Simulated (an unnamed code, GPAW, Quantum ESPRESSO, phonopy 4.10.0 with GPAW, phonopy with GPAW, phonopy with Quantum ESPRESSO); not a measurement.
# K3SCl (Pm-3m): zone-centre modes from displaced atoms, part 2 of 2

Is this structure of K3SCl (Pm-3m) stable at the zone centre, and do the programs agree?

Quantum ESPRESSO 7.5; DFT LDA, scalar-relativistic, plane waves, PseudoDojo norm-conserving pseudopotentials (first level; the others are named where they enter).

So far. Step 5 (Force constants by phonopy, Quantum ESPRESSO LDA (own …): The lowest optical mode at Γ is imaginary, 82i cm⁻¹. Step 6 (Displaced cells, GPAW LDA): The largest force components lie between 0.0047 and 0.045 eV/Å; forces this small want a tight SCF.

The structure was built from a prototype and need not be the compound's stable phase.

### Step 7. Force constants by phonopy, GPAW LDA

Level of this step: DFT LDA, scalar-relativistic, plane waves, GPAW PAW setups (phonopy 4.10.0 with GPAW).

The input, phonons.py:

```python
import numpy as np
import phonopy

ph = phonopy.load('phonopy_disp.yaml', produce_fc=False, is_nac=False)
f = np.load('forces.npy')
ph.forces = f - f.mean(axis=1, keepdims=True)
ph.produce_force_constants()
ph.symmetrize_force_constants()
ph.run_qpoints([[0, 0, 0]])
print('THz', np.round(ph.qpoints.frequencies[0], 3))
ph.set_irreps([0, 0, 0], degeneracy_tolerance=0.05)
ph.show_irreps()
```

Command:

```bash
$ python phonons.py
```

The program printed:

```text
THz [-2.442 -2.442 -2.442 -1.471 -1.471 -1.471 -0.     0.     0.     2.758
  2.758  2.758  8.039  8.039  8.039]

-------------------------------
  Irreducible representations
-------------------------------
q-point: [0. 0. 0.]
Point group: m-3m
Point group at q-point: m-3m

Original rotation matrices:

     1         2         3         4         5         6
 --------  --------  --------  --------  --------  --------
  1  0  0  -1  0  0   0 -1  0   0  1  0  -1  0  0   1  0  0
  0  1  0   0 -1  0   1  0  0  -1  0  0   0 -1  0   0  1  0
  0  0  1   0  0 -1   0  0  1   0  0 -1   0  0  1   0  0 -1

     7         8         9        10        11        12
 --------  --------  --------  --------  --------  --------
  0  1  0   0 -1  0   1  0  0  -1  0  0   0 -1  0   0  1  0
 -1  0  0   1  0  0   0 -1  0   0  1  0  -1  0  0   1  0  0
  0  0  1   0  0 -1   0  0 -1   0  0  1   0  0 -1   0  0  1

    13        14        15        16        17        18
 --------  --------  --------  --------  --------  --------
 -1  0  0   1  0  0   0  1  0   0 -1  0   0  0  1   0  0 -1
  0  1  0   0 -1  0   1  0  0  -1  0  0   1  0  0  -1  0  0
  0  0 -1   0  0  1   0  0 -1   0  0  1   0  1  0   0 -1  0

    19        20        21        22        23        24
 --------  --------  --------  --------  --------  --------
  0  0  1   0  0 -1   0  0  1   0  0 -1   0  0  1   0  0 -1
  0 -1  0   0  1  0  -1  0  0   1  0  0   0  1  0   0 -1  0
  1  0  0  -1  0  0   0 -1  0   0  1  0  -1  0  0   1  0  0

    25        26        27        28        29        30
 --------  --------  --------  --------  --------  --------
  0  0 -1   0  0  1   0  0 -1   0  0  1   0  0 -1   0  0  1
  1  0  0  -1  0  0   0 -1  0   0  1  0  -1  0  0   1  0  0
  0 -1  0   0  1  0  -1  0  0   1  0  0   0  1  0   0 -1  0

    31        32        33        34        35        36
 --------  --------  --------  --------  --------  --------
  0  0 -1   0  0  1   0  1  0   0 -1  0   1  0  0  -1  0  0
[...]
37        38        39        40        41        42
 --------  --------  --------  --------  --------  --------
[...]
43        44        45        46        47        48
 --------  --------  --------  --------  --------  --------
[...]
Transformation matrix:

 1.000  0.000  0.000
 0.000  1.000  0.000
 0.000  0.000  1.000

Rotation matrices after transformation matrix:

     E         i        C4        S4       C4^2       sgh
 --------  --------  --------  --------  --------  --------
[...]
C4        S4       C4^2       sgh       C2        sgd
 --------  --------  --------  --------  --------  --------
[...]
C4^2       sgh       C2        sgd       C3        S6
 --------  --------  --------  --------  --------  --------
[...]
C2        sgd       C3        S6        C4        S4
 --------  --------  --------  --------  --------  --------
[...]
C3        S6        C2        sgd       C3        S6
 --------  --------  --------  --------  --------  --------
[...]
C4        S4        C3        S6        C4        S4
 --------  --------  --------  --------  --------  --------
[...]
0  1  0   0 -1  0   0  0  1   0  0 -1   0  0  1   0  0 -1
  1  0  0  -1  0  0   1  0  0  -1  0  0   0 -1  0   0  1  0

    C3        S6        C2        sgd       C3        S6
 --------  --------  --------  --------  --------  --------
  0 -1  0   0  1  0  -1  0  0   1  0  0   0 -1  0   0  1  0
  0  0  1   0  0 -1   0  0  1   0  0 -1   0  0 -1   0  0  1
 -1  0  0   1  0  0   0  1  0   0 -1  0   1  0  0  -1  0  0

    C2        sgd       C3        S6        C4        S4
 --------  --------  --------  --------  --------  --------
 -1  0  0   1  0  0   0  1  0   0 -1  0   1  0  0  -1  0  0
  0  0 -1   0  0  1   0  0 -1   0  0  1   0  0 -1   0  0  1
  0 -1  0   0  1  0  -1  0  0   1  0  0   0  1  0   0 -1  0

Character table:

  1 (  -2.442): T1u
    ( 3,   0.0) ( 3, 180.0) ( 1,   0.0) ( 1, 180.0) ( 1, 180.0) ( 1,   0.0)
    ( 1,   0.0) ( 1, 180.0) ( 1, 180.0) ( 1,   0.0) ( 1, 180.0) ( 1,   0.0)
    ( 1, 180.0) ( 1,   0.0) ( 1, 180.0) ( 1,   0.0) ( 0,   0.0) ( 0,   0.0)
    ( 1, 180.0) ( 1,   0.0) ( 0,   0.0) ( 0,   0.0) ( 1,   0.0) ( 1, 180.0)
    ( 0,   0.0) ( 0,   0.0) ( 1, 180.0) ( 1,   0.0) ( 0,   0.0) ( 0,   0.0)
    ( 1,   0.0) ( 1, 180.0) ( 0,   0.0) ( 0,   0.0) ( 1,   0.0) ( 1, 180.0)
    ( 0,   0.0) ( 0,   0.0) ( 1, 180.0) ( 1,   0.0) ( 0,   0.0) ( 0,   0.0)
    ( 1, 180.0) ( 1,   0.0) ( 0,   0.0) ( 0,   0.0) ( 1,   0.0) ( 1, 180.0)

  4 (  -1.471): T2u
    ( 3,   0.0) ( 3, 180.0) ( 1, 180.0) ( 1,   0.0) ( 1, 180.0) ( 1,   0.0)
    ( 1, 180.0) ( 1,   0.0) ( 1, 180.0) ( 1,   0.0) ( 1,   0.0) ( 1, 180.0)
    ( 1, 180.0) ( 1,   0.0) ( 1,   0.0) ( 1, 180.0) ( 0,   0.0) ( 0,   0.0)
    ( 1,   0.0) ( 1, 180.0) ( 0,   0.0) ( 0,   0.0) ( 1, 180.0) ( 1,   0.0)
    ( 0,   0.0) ( 0,   0.0) ( 1,   0.0) ( 1, 180.0) ( 0,   0.0) ( 0,   0.0)
    ( 1, 180.0) ( 1,   0.0) ( 0,   0.0) ( 0,   0.0) ( 1, 180.0) ( 1,   0.0)
    ( 0,   0.0) ( 0,   0.0) ( 1,   0.0) ( 1, 180.0) ( 0,   0.0) ( 0,   0.0)
    ( 1,   0.0) ( 1, 180.0) ( 0,   0.0) ( 0,   0.0) ( 1, 180.0) ( 1,   0.0)

  7 (   0.000): T1u
[...]
10 (   2.758): T1u
[...]
13 (   8.039): T1u
    ( 3,   0.0) ( 3, 180.0) ( 1,   0.0) ( 1, 180.0) ( 1, 180.0) ( 1,   0.0)
    ( 1,   0.0) ( 1, 180.0) ( 1, 180.0) ( 1,   0.0) ( 1, 180.0) ( 1,   0.0)
    ( 1, 180.0) ( 1,   0.0) ( 1, 180.0) ( 1,   0.0) ( 0,   0.0) ( 0,   0.0)
    ( 1, 180.0) ( 1,   0.0) ( 0,   0.0) ( 0,   0.0) ( 1,   0.0) ( 1, 180.0)
    ( 0,   0.0) ( 0,   0.0) ( 1, 180.0) ( 1,   0.0) ( 0,   0.0) ( 0,   0.0)
    ( 1,   0.0) ( 1, 180.0) ( 0,   0.0) ( 0,   0.0) ( 1,   0.0) ( 1, 180.0)
    ( 0,   0.0) ( 0,   0.0) ( 1, 180.0) ( 1,   0.0) ( 0,   0.0) ( 0,   0.0)
    ( 1, 180.0) ( 1,   0.0) ( 0,   0.0) ( 0,   0.0) ( 1,   0.0) ( 1, 180.0)
```

Numbers from this step:

```yaml
highest_optical_zone_centre_mode_no_lo_to_term: 268.2 cm⁻¹
lowest_optical_zone_centre_mode: -81.45 cm⁻¹
```

No LO-TO term; unit eigenvectors of the mass-weighted matrix. The modes at Γ (shares of kinetic energy by element, %) (negative means imaginary):

| mode | frequency (cm⁻¹) | symmetry | Cl % | S % | K % |
| --- | --- | --- | --- | --- | --- |
| 1 | -81.5 | T1u | 62 | 1 | 37 |
| 2 | -81.5 | T1u | 62 | 1 | 37 |
| 3 | -81.5 | T1u | 62 | 1 | 37 |
| 4 | -49.1 | T2u | 0 | 0 | 100 |
| 5 | -49.1 | T2u | 0 | 0 | 100 |
| 6 | -49.1 | T2u | 0 | 0 | 100 |
| 7 | 0.0 | T1u | 19 | 17 | 63 |
| 8 | 0.0 | T1u | 19 | 17 | 63 |
| 9 | 0.0 | T1u | 19 | 17 | 63 |
| 10 | 92.0 | T1u | 18 | 33 | 49 |
| 11 | 92.0 | T1u | 18 | 33 | 49 |
| 12 | 92.0 | T1u | 18 | 33 | 49 |
| 13 | 268.2 | T1u | 0 | 49 | 51 |
| 14 | 268.2 | T1u | 0 | 49 | 51 |
| 15 | 268.2 | T1u | 0 | 49 | 51 |

The highest optical mode goes from 268.0 cm⁻¹ in the first level to 268.2 cm⁻¹ in the same cell.

### Step 8. Side by side: Quantum ESPRESSO LDA PseudoDojo 64 (own cell) and GPAW LDA 500

Modes are matched by rank at each shared wavevector, so modes of unlike symmetry can be paired where their order differs.

Numbers from this step:

| Property | Result |
| --- | --- |
| root-mean-square difference | 0.12 cm⁻¹ |
| largest difference | 0.2 cm⁻¹ |

Mode numbers are those of the first run; the acoustic modes at Γ are left out. Frequencies side by side, by row:

| q (reciprocal lattice) | mode | Quantum ESPRESSO LDA PseudoDojo 64 (own cell) (cm⁻¹) | GPAW LDA 500 (cm⁻¹) |
| --- | --- | --- | --- |
| 0 0 0 | 1 | -81.53 | -81.45 |
| 0 0 0 | 2 | -81.53 | -81.45 |
| 0 0 0 | 3 | -81.53 | -81.45 |
| 0 0 0 | 4 | -49.13 | -49.06 |
| 0 0 0 | 5 | -49.13 | -49.06 |
| 0 0 0 | 6 | -49.13 | -49.06 |
| 0 0 0 | 10 | 92.09 | 92.01 |
| 0 0 0 | 11 | 92.09 | 92.01 |
| 0 0 0 | 12 | 92.09 | 92.01 |
| 0 0 0 | 13 | 268 | 268.2 |
| 0 0 0 | 14 | 268 | 268.2 |
| 0 0 0 | 15 | 268 | 268.2 |

The largest difference on the solved modes is 0.20 cm⁻¹, 0.075 % of the first level's highest frequency.

### Step 9. All levels side by side

Results are set side by side.

Optical modes at the zone centre, no LO-TO term. Levels:

| level | volume (Å³/atom) | highest (cm⁻¹) | median (cm⁻¹) | lowest optical (cm⁻¹) | imaginary modes |
| --- | --- | --- | --- | --- | --- |
| Quantum ESPRESSO LDA PseudoDojo 64 (own cell) | 38.37 | 268 | 21.5 | -81.5 | 6 |
| GPAW LDA 500 | 38.37 | 268.2 | 21.5 | -81.5 | 6 |

The highest mode spans 268.0 to 268.2 cm⁻¹ over the rows.

### Step 10. Summary of results

```yaml
space_group_after_relaxation: Pm-3m
highest_and_lowest_optical_mode_quantum_espresso_lda_pseudodojo_64_own_cell: 268 and -82 cm⁻¹
highest_and_lowest_optical_mode_gpaw_lda_500: 268 and -82 cm⁻¹
highest_optical_zone_centre_mode_no_lo_to_term_first_level: 268.0 cm⁻¹
```

In words: With Quantum ESPRESSO LDA the optical modes of K3SCl at the zone centre run from 82i to 268 cm⁻¹, so the structure is a saddle point at this level. Without the LO-TO term the highest polar mode is the transverse one. In the first level's cell, GPAW LDA 500 misses Quantum ESPRESSO LDA PseudoDojo 64 by 0.045 % of its highest frequency (root mean square). Imaginary modes count as negative numbers here; near zero a small change of the force constants moves a frequency far, so these shares overstate differences in soft modes and another measure could rank the levels otherwise. Where modes are paired by rank, a crossing of modes can hide larger changes than these shares show. Every level has imaginary modes at the zone centre, so this structure is a saddle point. No LO-TO term was added to the displaced-cell results, so polar modes near Γ lack their splitting. These are harmonic frequencies at zero temperature: anharmonic shifts and linewidths and thermal expansion are left out. The unnamed code's run uses PAW files made for PBE under another functional. The structure is a hypothetical one, built on a prototype.

Wall times in the study that this comes from, which may hold more runs than are used here (LDA, K3SCl, 5 atoms, k-mesh 4×4×4), on shared hosts:

| program | run | cutoff | supercell | hardware | wall time |
| --- | --- | --- | --- | --- | --- |
| unnamed code | SCF | 420 eV | – | 4 threads of Arm Neoverse V2 | 0.98 s |

[Host names and launcher messages were left out of these logs when they were recorded.]

[Logs are printed without paths, hosts, clocks, repeated set-up lines and the standing remarks that a program may print on its own settings, such as how far it seeks lower states.]

[Hosts, paths, dates, database ids (printed as entryN), source tags and the programs' standing remarks are cut or masked in the printed files.]
